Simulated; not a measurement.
**Scatterers in a linear C chain**

Aim: how strongly do single defects scatter electrons in this chain?

Program: an electronic-structure code. Level of theory: DFT PBE, plane waves, PAW; relaxation of a chain's period, in the first sound run; inputs show where later runs differ. Results are calculated unless marked as measured.

### Step 1. Set-up

The cell holds 1 atom: 1 C. Its edges and angles: a = 7.500 Å, b = 7.500 Å, c = 1.414 Å, α = 90.0°, β = 90.0°, γ = 90.0°. Vacuum lies along a and b. The structure's axis is c.

### Step 2. The relaxed wire

Band widths follow the bond lengths, so the chain is relaxed first. The atoms and the third cell vector are free; the box across stays fixed as vacuum. Moments are seeded so that a magnetic state can form if it lies lower. A Fermi-Dirac smearing is set since the result may be a metal. The pressure printed is a third of the stress's trace over the whole box, vacuum included; only the stress along the axis is relaxed.

The input, input.yaml:

```yaml
crystal:
  lattice:
    - [7.5, 0.0, 0.0]
    - [0.0, 7.5, 0.0]
    - [0.0, 0.0, 1.4136]
  atoms:
    - { symbol: C, position: [0.5, 0.5, 0.0], spin: 0.3 }
magnetization:
  spin_polarized: true
kpoints:
  mp_grid: { grid: [1, 1, 57] }
scf:
  occupations: { method: fermi_dirac, width: 0.05 }
hamiltonian:
  xc: pbe
relax:
  cell: { fix: [a, b, alpha, beta, gamma] }
  max_steps: 60
```

Run with:

```sh
$ dft run input.yaml --threads 4 --pin off --max-ram 8192MiB --backend cpu --events-out ev --progress --plain --runs-dir out
```

Numbers of over 12 decimals in the logs are rounded to 6 here.

The log of the run:

```text
Engine: dft, x86_64-unknown-linux-gnu
Pseudopotentials: kind: paw
Pseudopotential: C, paw, valence charge 4, recommended cutoff 420 eV (normal), C.paw
Functional definition: PBE
  parameter kappa = 0.804
  parameter beta = 0.066725
  exchange = pbe_x(kappa = kappa, mu = beta*pi^2/3)
  correlation = pbe_c(beta = beta)
Crystal: 1 atoms, lattice volume = 79.515 Å³
Basis set: ecut = 420 eV, 1581 PW (Γ), exchange–correlation on 108×108×20 points (8 copies of the dense FFT grid, shifted against one another)
Bands: 7, of which v1, the nominal top of the filled ones, is band 2 counted from 1 (1 counted from 0)
Symmetry: 16 space group operations
Space group: P4/mmm (ITA 123), of the structure as read, at distance tolerance 4.3e-5 Å
Magnetic group: BNS 123.339 (UNI 999), of the structure as read, at distance tolerance 4.3e-5 Å
k-points: 29 of 57
Non-local potential: C, projectors of the file, l = 0: 2, l = 1: 2, l = 2: 1
PAW form: soft (Blöchl's): semilocal exchange-correlation on the pseudo side does not see the compensation charge
PAW one-centre angular grid: C, 110 points (default); XC on 64 Gauss nodes
Initial density: superposition of atomic densities (neutral atoms: chi_scale 0, normalization atom)
Starting moments: Σ|m| = 0.3 μB on 1 of 1 site
Initial wavefunctions: pseudopotential atomic-orbital guess
Functional: x = pbe(κ = 0.804, μ = 0.219515), c = pbe(β = 0.066725)
SCF iter   1: F=—  HF=-249.711465 eV  |F-HF|=—  |Δ(HF+E_count)|=         —  Δρ=2.01e-2 (↑1.34e-2 ↓2.01e-2)  dr2=7.48e-1  dr2_m=2.95e-2  M=0.041 μB ∫|m|=0.043 μB  β_m=0.30  ethr=3.10e-3  ⟨swp⟩=6.2  Hψ=3228  notcnv=0
preconditioner: auto → none  [insulator: Δε(μ)=0.434 eV  Ē_g=16.226 eV  σ=0.050 eV  W_gap=0.55  n_scr=8 (ndim 8)  ℏωp=7.2 eV  f_vac=0.680  D(μ)=0.41/eV (n_scr^D=4)  ε∞_Penn≈1.2]
SCF iter   2: F=—  HF=-249.503551 eV  |F-HF|=—  |Δ(HF+E_count)|=   2.08e-1  Δρ=1.22e-2 (↑8.33e-3 ↓1.22e-2)  dr2=2.18e-1  dr2_m=1.57e-2  M=0.036 μB ∫|m|=0.037 μB  β_m=0.30  ethr=3.10e-3  ⟨swp⟩=2.9  Hψ=1193  notcnv=0  defer=30
SCF iter   3: F=—  HF=-249.434978 eV  |F-HF|=—  |Δ(HF+E_count)|=   6.86e-2  Δρ=4.55e-3 (↑4.55e-3 ↓3.76e-3)  dr2=8.30e-3  dr2_m=7.98e-3  M=0.034 μB ∫|m|=0.035 μB  β_m=0.30  ethr=3.10e-3  ⟨swp⟩=2.1  Hψ=727  notcnv=0  defer=30
SCF iter   4: F=—  HF=-249.438199 eV  |F-HF|=—  |Δ(HF+E_count)|=   3.22e-3  Δρ=2.61e-3 (↑2.15e-3 ↓2.61e-3)  dr2=5.02e-4  dr2_m=4.05e-3  M=0.032 μB ∫|m|=0.033 μB  β_m=0.30  ethr=2.07e-4  ⟨swp⟩=2.7  Hψ=694  notcnv=0  defer=43
SCF iter   5: F=—  HF=-249.439758 eV  |F-HF|=—  |Δ(HF+E_count)|=   1.56e-3  Δρ=1.74e-3 (↑1.74e-3 ↓1.72e-3)  dr2=5.59e-6  dr2_m=2.18e-3  M=0.030 μB ∫|m|=0.030 μB  β_m=0.30  ethr=1.26e-5  ⟨swp⟩=2.6  Hψ=577  notcnv=0  defer=43
SCF iter   6: F=—  HF=-249.440697 eV  |F-HF|=—  |Δ(HF+E_count)|=   9.39e-4  Δρ=1.31e-3 (↑1.29e-3 ↓1.31e-3)  dr2=6.83e-7  dr2_m=1.23e-3  M=0.027 μB ∫|m|=0.027 μB  β_m=0.30  ethr=1.40e-7  ⟨swp⟩=2.2  Hψ=716  notcnv=0  defer=42
SCF iter   7: F=—  HF=-249.441223 eV  |F-HF|=—  |Δ(HF+E_count)|=   5.27e-4  Δρ=9.98e-4 (↑9.98e-4 ↓9.97e-4)  dr2=1.64e-9  dr2_m=7.25e-4  M=0.023 μB ∫|m|=0.023 μB  β_m=0.30  ethr=1.71e-8  ⟨swp⟩=2.2  Hψ=505  notcnv=0  defer=42
Mixer restart at iter 7: flushing history
spin-set hold released at iteration 7 (site moments contracting): the magnetisation degrees of freedom join the quasi-Newton model from the next iteration; the mixer history was flushed
SCF iter   8: F=—  HF=-249.441537 eV  |F-HF|=—  |Δ(HF+E_count)|=   3.14e-4  Δρ=7.80e-4 (↑7.80e-4 ↓7.80e-4)  dr2=9.69e-10  dr2_m=4.44e-4  M=0.020 μB ∫|m|=0.020 μB  β_m=0.60  ethr=4.10e-11  ⟨swp⟩=3.6  Hψ=682  notcnv=0  defer=42
SCF iter   9: F=—  HF=-249.442087 eV  |F-HF|=—  |Δ(HF+E_count)|=   5.49e-4  Δρ=1.73e-4 (↑1.73e-4 ↓1.73e-4)  dr2=1.21e-10  dr2_m=2.18e-5  M=0.006 μB ∫|m|=0.006 μB  β_m=0.82  ethr=2.42e-11  ⟨swp⟩=4.2  Hψ=749  notcnv=0  defer=42
SCF iter  10: F=—  HF=-249.442121 eV  |F-HF|=—  |Δ(HF+E_count)|=   3.42e-5  Δρ=3.46e-5 (↑3.45e-5 ↓3.46e-5)  dr2=1.40e-10  dr2_m=8.69e-7  M=0.001 μB ∫|m|=0.001 μB  β_m=0.91  ethr=3.02e-12  ⟨swp⟩=4.6  Hψ=793  notcnv=0  defer=42
SCF iter  11: F=—  HF=-249.442122 eV  |F-HF|=—  |Δ(HF+E_count)|=   1.48e-6  Δρ=3.11e-6 (↑3.11e-6 ↓2.82e-6)  dr2=1.45e-10  dr2_m=6.40e-9  M=-0.000 μB ∫|m|=0.000 μB  β_m=0.96  ethr=3.02e-12  ⟨swp⟩=4.6  Hψ=972  notcnv=0
SCF iter  12: F=—  HF=-249.442122 eV  |F-HF|=—  |Δ(HF+E_count)|=   8.70e-9  Δρ=4.49e-7 (↑4.49e-7 ↓2.78e-7)  dr2=1.17e-10  dr2_m=8.19e-11  M=0.000 μB ∫|m|=0.000 μB  β_m=0.79  ethr=3.02e-12  ⟨swp⟩=3.0  Hψ=799  notcnv=0
SCF iter  13: F=—  HF=-249.442122 eV  |F-HF|=—  |Δ(HF+E_count)|=  8.37e-11  Δρ=1.60e-7 (↑1.52e-7 ↓1.60e-7)  dr2=1.22e-13  dr2_m=1.78e-11  M=0.000 μB ∫|m|=0.000 μB  β_m=0.80  ethr=2.93e-12  ⟨swp⟩=2.0  Hψ=681  notcnv=0
SCF iter  14: F=-249.442122 eV  HF=-249.442122 eV  |F-HF|=2.84e-13  |Δ(HF+E_count)|=  3.66e-11  Δρ=1.74e-8 (↑1.74e-8 ↓1.70e-8)  dr2=5.29e-15  dr2_m=2.13e-13  M=0.000 μB ∫|m|=0.000 μB  ethr=1.00e-12  ⟨swp⟩=2.0  Hψ=677  notcnv=0
WARN: the starting moments were not kept: the SCF closed with an absolute magnetisation of 6.9e-7 μB, where they sum to 0.3 μB in size (1 site). That is at most 0.1 of that sum. Measured as dr2_m measures the in/out step, that magnetisation stands 2.4e-13 eV from none, at or under the dr2_threshold of 1.0e-7 eV: it is no larger than a step whose dr2_m would equal this threshold. The system may hold no moment; this SC [...]
SCF 1 converged in 14 iterations: F = -249.442122 eV  dr2 = 5.29e-15
  greatest PAW one-centre occupation: 0.628 electrons in one spin orbital (limit 2), on the C atom at site 0 (counted from 0), in its partial waves of l = 0
relax step   1: F+E_penalty+E_count = -249.44212248 eV  Δ(F+E_penalty+E_count) = +0.000e0 eV  max|allowed force component| = 0.000e0 eV/Å  Δτ_max = 0.0000 Å  P = -6.616 GPa  Ω = 79.515 Å³  fix = [a, b, alpha, beta, gamma]  reactions: a +0.018, b +0.018 GPa  (14 SCF iters, dr2 threshold 1.00e-7 eV, accepted)
Crystal: 1 atoms, lattice volume = 75.639 Å³
Basis set: ecut = 420 eV, 1501 PW (Γ), exchange–correlation on 108×108×20 points (8 copies of the dense FFT grid, shifted against one another)
Initial density: handed on by an earlier stage of this run
Starting moments: Σ|m| = 0.3 μB on 1 of 1 site; this step starts from the density that it was given
Initial wavefunctions: those handed on with the density
iter 1 solved again at ethr=1.73e-3 eV; its pass at ethr=3.10e-3 eV (dr2=6.93e-2 eV) is discarded
[...]
SCF iter   6: F=-249.958714 eV  HF=-249.958714 eV  |F-HF|=1.22e-8  |Δ(HF+E_count)|=   4.55e-7  Δρ=4.52e-6 (↑4.47e-6 ↓4.52e-6)  dr2=1.75e-9  dr2_m=1.19e-8  M=0.000 μB ∫|m|=0.000 μB  β_m=0.96  ethr=2.14e-10  ⟨swp⟩=4.2  Hψ=948  notcnv=0
iter 7 did not close the SCF: its close was put off for a magnetic moment that had not settled (scf_convergence_deferred on its scf_iter line)
SCF iter   7: F=-249.958714 eV  HF=-249.958714 eV  |F-HF|=1.90e-11  |Δ(HF+E_count)|=   2.41e-8  Δρ=3.53e-7 (↑3.53e-7 ↓3.04e-7)  dr2=6.96e-11  dr2_m=3.85e-11  M=0.000 μB ∫|m|=0.000 μB  β_m=0.93  ethr=4.38e-11  ⟨swp⟩=1.5  Hψ=1160  notcnv=0
SCF iter   8: F=-249.958714 eV  HF=-249.958714 eV  |F-HF|=5.12e-13  |Δ(HF+E_count)|=  6.07e-11  Δρ=3.50e-8 (↑3.50e-8 ↓2.87e-8)  dr2=3.61e-13  dr2_m=4.92e-13  M=0.000 μB ∫|m|=0.000 μB  ethr=1.74e-12  ⟨swp⟩=1.0  Hψ=1104  notcnv=0
the starting moments were not kept: the SCF closed with an absolute magnetisation of 5.1e-7 μB, where they sum to 0.3 μB in size (1 site). That is at most 0.1 of that sum. Measured as dr2_m measures the in/out step, that magnetisation stands 1.5e-13 eV from none, at or under the dr2_threshold of 1.0e-7 eV: it is no larger than a step whose dr2_m would equal this threshold.
SCF 3 converged in 8 iterations: F = -249.958714 eV  dr2 = 3.61e-13
  greatest PAW one-centre occupation: 0.697 electrons in one spin orbital (limit 2), on the C atom at site 0 (counted from 0), in its partial waves of l = 0
relax step   3: F+E_penalty+E_count = -249.95871386 eV  Δ(F+E_penalty+E_count) = -1.302e-1 eV  max|allowed force component| = 0.000e0 eV/Å  Δτ_max = 0.0000 Å  P = +0.530 GPa  Ω = 71.762 Å³  energy of the carried Pulay correction = +2.330e-3 eV  fix = [a, b, alpha, beta, gamma]  reactions: a +0.033, b +0.033 GPa  (8 SCF iters, dr2 threshold 1.00e-7 eV, accepted)
[...]
relax step   4: F+E_penalty+E_count = -249.96041454 eV  Δ(F+E_penalty+E_count) = -1.701e-3 eV  max|allowed force component| = 0.000e0 eV/Å  Δτ_max = 0.0000 Å  P = +0.009 GPa  Ω = 72.160 Å³  energy of the carried Pulay correction = +2.201e-3 eV  fix = [a, b, alpha, beta, gamma]  reactions: a +0.033, b +0.033 GPa  (7 SCF iters, dr2 threshold 1.00e-7 eV, accepted)
[...]
relax step   5: F+E_penalty+E_count = -249.95914738 eV  Δ(F+E_penalty+E_count) = +1.267e-3 eV  max|allowed force component| = 0.000e0 eV/Å  Δτ_max = 0.0000 Å  P = -0.015 GPa  Ω = 72.160 Å³  fix = [a, b, alpha, beta, gamma]  reactions: a +0.013, b +0.013 GPa  stress off target by 7.21e-2 GPa on what of the cell is left free  SCF on the basis re-selected at this cell (its energy is not comparable with the rows above)  (5 SCF iters)
[...]
relax step   6: F+E_penalty+E_count = -249.95915804 eV  Δ(F+E_penalty+E_count) = -1.065e-5 eV  max|allowed force component| = 0.000e0 eV/Å  Δτ_max = 0.0000 Å  P = +0.008 GPa  Ω = 72.141 Å³  energy of the carried Pulay correction = +6.447e-6 eV  fix = [a, b, alpha, beta, gamma]  reactions: a +0.013, b +0.013 GPa  (6 SCF iters, dr2 threshold 1.30e-8 eV, accepted)
iter 1 solved again at ethr=7.34e-8 eV; its pass at ethr=3.10e-3 eV (dr2=2.94e-6 eV) is discarded
SCF iter   1: F=—  HF=-249.959146 eV  |F-HF|=—  |Δ(HF+E_count)|=         —  Δρ=7.31e-7 (↑7.31e-7 ↓7.30e-7)  dr2=1.34e-10  dr2_m=2.97e-13  M=0.000 μB ∫|m|=0.000 μB  β_m=0.30  ethr=7.34e-8  ⟨swp⟩=3.3  Hψ=4429  notcnv=0
eigensolver tolerance schedule: the retry pair's looser diagonalisation over-reported the residual by 21902.11 of it (diagonalisation noise at 1.08 of the residual, at the tolerance the schedule requests for it); recorded, not acted on — ethr = c·dr2/N_el stays at c = 1.0e-1
preconditioner: auto → none  [insulator: Δε(μ)=0.742 eV  Ē_g=19.161 eV  σ=0.050 eV  W_gap=0.75  n_scr=12 (ndim 8)  ℏωp=8.7 eV  f_vac=0.734  D(μ)=0.53/eV (n_scr^D=4)  ε∞_Penn≈1.2]
SCF iter   2: F=—  HF=-249.959146 eV  |F-HF|=—  |Δ(HF+E_count)|=   4.82e-7  Δρ=4.95e-7 (↑4.95e-7 ↓4.95e-7)  dr2=6.16e-11  dr2_m=9.00e-14  M=0.000 μB ∫|m|=0.000 μB  β_m=0.59  ethr=3.35e-12  ⟨swp⟩=3.1  Hψ=628  notcnv=0
SCF iter   3: F=—  HF=-249.959146 eV  |F-HF|=—  |Δ(HF+E_count)|=  2.40e-10  Δρ=9.02e-8 (↑8.86e-8 ↓9.02e-8)  dr2=1.12e-11  dr2_m=3.52e-14  M=0.000 μB ∫|m|=0.000 μB  β_m=0.49  ethr=1.54e-12  ⟨swp⟩=2.2  Hψ=505  notcnv=0
SCF iter   4: F=-249.959146 eV  HF=-249.959146 eV  |F-HF|=7.39e-13  |Δ(HF+E_count)|=  1.36e-12  Δρ=3.76e-8 (↑3.57e-8 ↓3.76e-8)  dr2=2.54e-12  dr2_m=2.22e-14  M=0.000 μB ∫|m|=0.000 μB  ethr=1.00e-12  ⟨swp⟩=4.8  Hψ=1006  notcnv=0
the starting moments were not kept: the SCF closed with an absolute magnetisation of 2.2e-7 μB, where they sum to 0.3 μB in size (1 site). That is at most 0.1 of that sum. Measured as dr2_m measures the in/out step, that magnetisation stands 2.7e-14 eV from none, at or under the dr2_threshold of 1.0e-11 eV: it is no larger than a step whose dr2_m would equal this threshold.
SCF 7 converged in 4 iterations: F = -249.959146 eV  dr2 = 2.54e-12
relax step   7: F+E_penalty+E_count = -249.95914607 eV  Δ(F+E_penalty+E_count) = +1.196e-5 eV  max|allowed force component| = 0.000e0 eV/Å  Δτ_max = 0.0000 Å  P = +0.008 GPa  Ω = 72.141 Å³  fix = [a, b, alpha, beta, gamma]  reactions: a +0.013, b +0.013 GPa  stress off target by 1.20e-3 GPa on what of the cell is left free  SCF on the basis re-selected at this cell (its energy is not comparable with the rows above)  (4 SCF iters)
basis re-selected at this cell: Δ(F+E_penalty+E_count) = +1.196e-5 eV, ΔP = +0.000 GPa vs the last step (what re-selecting the basis moved, of the pressure what is left beyond the Pulay correction that the steps carried, after the strain that the cell walked since its last selection, with what the two solves' SCF thresholds leave and, on support functions, any second-order correction that the steps lacked; it is no measure of the basis error at this ecutwfc). This SCF's stress stands 1.20e-3 GPa from its target on what of the cell is left free (relax.cell.stress_tol is 5.00e-2 GPa) and its largest allowed force component is 0.00e0 eV/Å (relax.f_tol is 1.00e-2 eV/Å): [rest of the remark cut]
SCF converged after 4 iterations
Magnetization: 0.0000 μB (2.0000 up, 2.0000 down)
Absolute magnetization: 0.0000 μB (∫|ρ↑−ρ↓|, with the PAW one-centre terms)
Spin contamination: 0.0000 ħ² per cell (⟨S²⟩ above its minimum at these occupations)
Per-site moments (μB) at R_I (Å): [(6.36446890673179e-8, 0.529038)]
Free energy (F): -249.959146 eV
Harris-Foulkes:  -249.959146 eV  (|F-HF|=7.39e-13)
Internal energy: -249.955200 eV  (E = F + TS)
E sigma→0 (E₀):  -249.957173 eV
Entropy (-TS):   -0.003946 eV (-3.946 meV/atom)
Fermi energy:    -3.929299 eV
--- Per-component energies (eV) ---
  E_band       = -48.247187
  E_kinetic    = 88.451182
  E_local      = -462.316640  (includes V_loc(G=0)·N_el)
  E_nonlocal   = 27.911890
  E_hartree    = 181.071616
  E_xc         = -46.660843
  E_vxc        = -57.552396  (∫ρ·V_xc dr)
  E_paw        = -99.421736  (= ΣΔE_a)
  E_vpaw       = -6.884434  (= ΣTr[D̂ρ^β])
  E_aug_tail   = 0.000008  (compensation charges beyond the density's cutoff)
  E_ewald      = 61.009323
  E_smearing   = -0.003946  (= −TS)
  E_closure    = -0.000000  (closes the sum)
  Σ components = -249.959146   (vs F -249.959146, Δ=0.00e0)
--- Forces (eV/Å), atoms counted from 1 ---
  atom   1  C     -0.00000000     0.00000000     0.00000000
  max |Σ_I F_I| component: 1.01e-28 eV/Å
--- Stress (GPa, compression-positive) ---
        0.013066       0.000000       0.000000
        0.000000       0.013066       0.000000
        0.000000       0.000000      -0.001202
  P = ⅓ Tr σ = 0.0083 GPa (0.083 kbar)
--- Relaxed structure (5 steps of the walk, 5 accepted, 2 SCFs on fresh bases) ---
  F+E_penalty+E_count = -249.95914607 eV   max|allowed force component| = 0.000e0 eV/Å   (the final SCF, on the basis selected at the relaxed cell)
  cell:  # Å, volume = 72.1415 Å³
    - [7.5, 0.0, 0.0]
    - [0.0, 7.5, 0.0]
    - [0.0, 0.0, 1.282516]
  atoms:
    - { symbol: C, position: [0.500000, 0.500000, 0.0] }
```

Elapsed: 3.2 s, on 4 threads of Intel Xeon Platinum 8488C (Sapphire Rapids), shared host; peak memory 0.38 GiB; 11 s of CPU time.

Step by step:

```csv
step,energy less that of the first step (eV),largest force component (eV/Å),pressure (GPa),volume (Å³)
1,0.0000,0.0000,-6.62,79.52
2,-0.3864,0.0000,-3.76,75.64
3,-0.5166,0.0000,0.53,71.76
4,-0.5183,0.0000,0.01,72.16
5*,-0.5170,0.0000,-0.02,72.16
6,-0.5170,0.0000,0.01,72.14
7*,-0.5170,0.0000,0.01,72.14
```

Relaxation steps marked * repeat the geometry before them on a plane-wave basis chosen anew for their cell, so energy and pressure can jump there.

```csv
cell as run,before,after,change
c (Å),1.414,1.283,-9.3 %
```

The relaxed structure:

```xyz
1
Lattice="7.5000 0.0000 0.0000 0.0000 7.5000 0.0000 0.0000 0.0000 1.2825" Properties=species:S:1:pos:R:3
C     3.7500    3.7500    0.0000
```

This step gave:

```
energy at zero smearing    : -249.9572 eV
cell length along the wire : 1.283 Å
```

The cell's length comes to 1.283 Å with no moment.

### Step 3. The wire at its relaxed period

This step: DFT PBE, plane waves, PAW; channels and complex bands of a perfect chain.

At the relaxed period the Bloch states of the perfect chain are found at each energy: those that move forward count the open channels, and those that decay describe how a disturbance dies away inside the wire itself. An energy step of 0.035 eV is under the 0.039 eV that the program asks for its thermal average at 300 K.

The input, input.yaml:

```yaml
crystal:
  lattice:
    - [7.5, 0.0, 0.0]
    - [0.0, 7.5, 0.0]
    - [0.0, 0.0, 1.2825155506]
  atoms:
    - { symbol: C, position: [0.5, 0.5, 0.0] }
kpoints:
  mp_grid: { grid: [1, 1, 63] }
scf:
  occupations: { method: fermi_dirac, width: 0.05 }
hamiltonian:
  xc: pbe
output:
  transmission:
    e_range: [-2, 2]
    de: 0.035
    kmesh: [1, 1]
    reduced_basis: true
    leads: [[0, 0]]
```

The log of the run:

```text
[...]
Crystal: 1 atoms, lattice volume = 72.141 Å³
Basis set: ecut = 420 eV, 1405 PW (Γ)
Bands: 6, of which v1, the nominal top of the filled ones, is band 2 counted from 1 (1 counted from 0)
Symmetry: 16 space group operations
[...]
k-points: 32 of 63
[...]
SCF iter   1: F=—  HF=-249.958402 eV  |F-HF|=—  |Δ(HF+E_count)|=         —  Δρ=3.15e-3  dr2=2.75e-3  ethr=1.77e-3  ⟨swp⟩=5.6  Hψ=1640  notcnv=0
[...]
SCF iter   6: F=-249.959571 eV  HF=-249.959571 eV  |F-HF|=8.21e-12  |Δ(HF+E_count)|=   2.74e-9  Δρ=1.73e-7  dr2=2.27e-11  ethr=7.99e-12  ⟨swp⟩=2.9  Hψ=794  notcnv=0
SCF 1 converged in 6 iterations: F = -249.959571 eV  dr2 = 2.27e-11
[...]
transmission: 2 of 12 steps passed
transmission: 4 of 12 steps passed
[...]
transmission: 12 of 12 steps passed
SCF converged after 6 iterations
Free energy (F): -249.959571 eV
[...]
Internal energy: -249.956000 eV  (E = F + TS)
E sigma→0 (E₀):  -249.957786 eV
Entropy (-TS):   -0.003571 eV (-3.571 meV/atom)
Fermi energy:    -3.691265 eV
[...]
--- Band table (eV; the first three rows and the last of 32) ---
[...]
--- Transmission ---
  basis      : 497 plane waves across, 2 finite elements along
  points     : 1, standing for a mesh of 1 x 1
  filling    : by the input's occupations and mesh, since the crystals that have channels conduct as metals do. If one of these is a semiconductor, that mesh has misplaced its level
  energies   : 115 from -2.000000 to 1.990000 eV about the Fermi level, 0.035000 eV apart; the leads are filled to 0.000000 eV, and channels, transmission and decay are at -0.005000 eV
  crystal 0  : C1, at the sites [0, 0], period 1.2825 Å: whole cells are its period
    offset         : up to 0.0000 Å between an atom of the period and one for which it stands
    filled         : 112.3 meV over the level at which it is neutral
    channels       : 2.000000e0 a spin
    conductance    : 2.7549e14 S/m² at 300 K; may be off by some 0.0 % by where its bands' edges are placed, 0.0 % from the distance to neutral
```

Run time: 2.6 s. Hardware: 4 threads; peak memory 0.41 GiB.

This step gave:

- energy at zero smearing: -249.9578 eV
- channels at the energy nearest the Fermi level, one spin: 2
- conductance of the lead as this run defines it: 2.000 G₀
- band gap: 0 eV

The open channels of the lead, one spin stays at 2 for energy from -2 to 1.99 eV.

The slowest values at each energy, most degenerate partners merged, listed up to 1.5 1/Å. The Im kz of the slowest decaying states by energy, zero at the Fermi level:

```csv
energy (eV),decay 1 (Å⁻¹),decay 2 (Å⁻¹),decay 3 (Å⁻¹),decay 4 (Å⁻¹)
-2.0000,0.866,1.27,1.47,-
-1.7550,0.868,1.24,1.44,1.49
-1.5100,0.869,1.22,1.42,1.47
-1.2650,0.870,1.19,1.40,1.45
-0.9850,0.870,1.16,1.37,1.42
-0.7400,0.869,1.13,1.35,1.40
-0.4950,0.867,1.10,1.32,1.38
-0.2500,0.865,1.07,1.30,1.35
-0.0050,0.863,1.04,1.27,1.33
0.2400,0.860,1.00,1.25,1.30
0.4850,0.856,0.970,1.22,1.28
0.7650,0.851,0.930,1.19,1.25
1.0100,0.846,0.894,1.17,1.22
1.2550,0.840,0.856,1.14,1.20
1.5000,0.817,0.833,1.11,1.17
1.7450,0.775,0.826,1.08,1.14
```

By hand: the program gives 2.7549 × 10^14 S/m² over the cell's cross-section of 56.25 Å² = 5.625 × 10^-19 m², so one cell conducts 1.550 × 10^-4 S. Divided by G0 = 2e²/h = 7.748 × 10^-5 S this is 2.00 G0, a resistance of 6.45 kΩ.

At the computed energy nearest the Fermi level there are 2 channels a spin, and the thermal average gives 2.00 G₀.

(Continued in part 2 of 5.)

[Logs are printed without paths, hosts, clocks, repeated set-up lines and the standing remarks that a program may print on its own settings, such as how far it seeks lower states.]

[Hosts, paths, dates, database ids (printed as entryN), source tags and the programs' standing remarks are cut or masked in the printed files.]
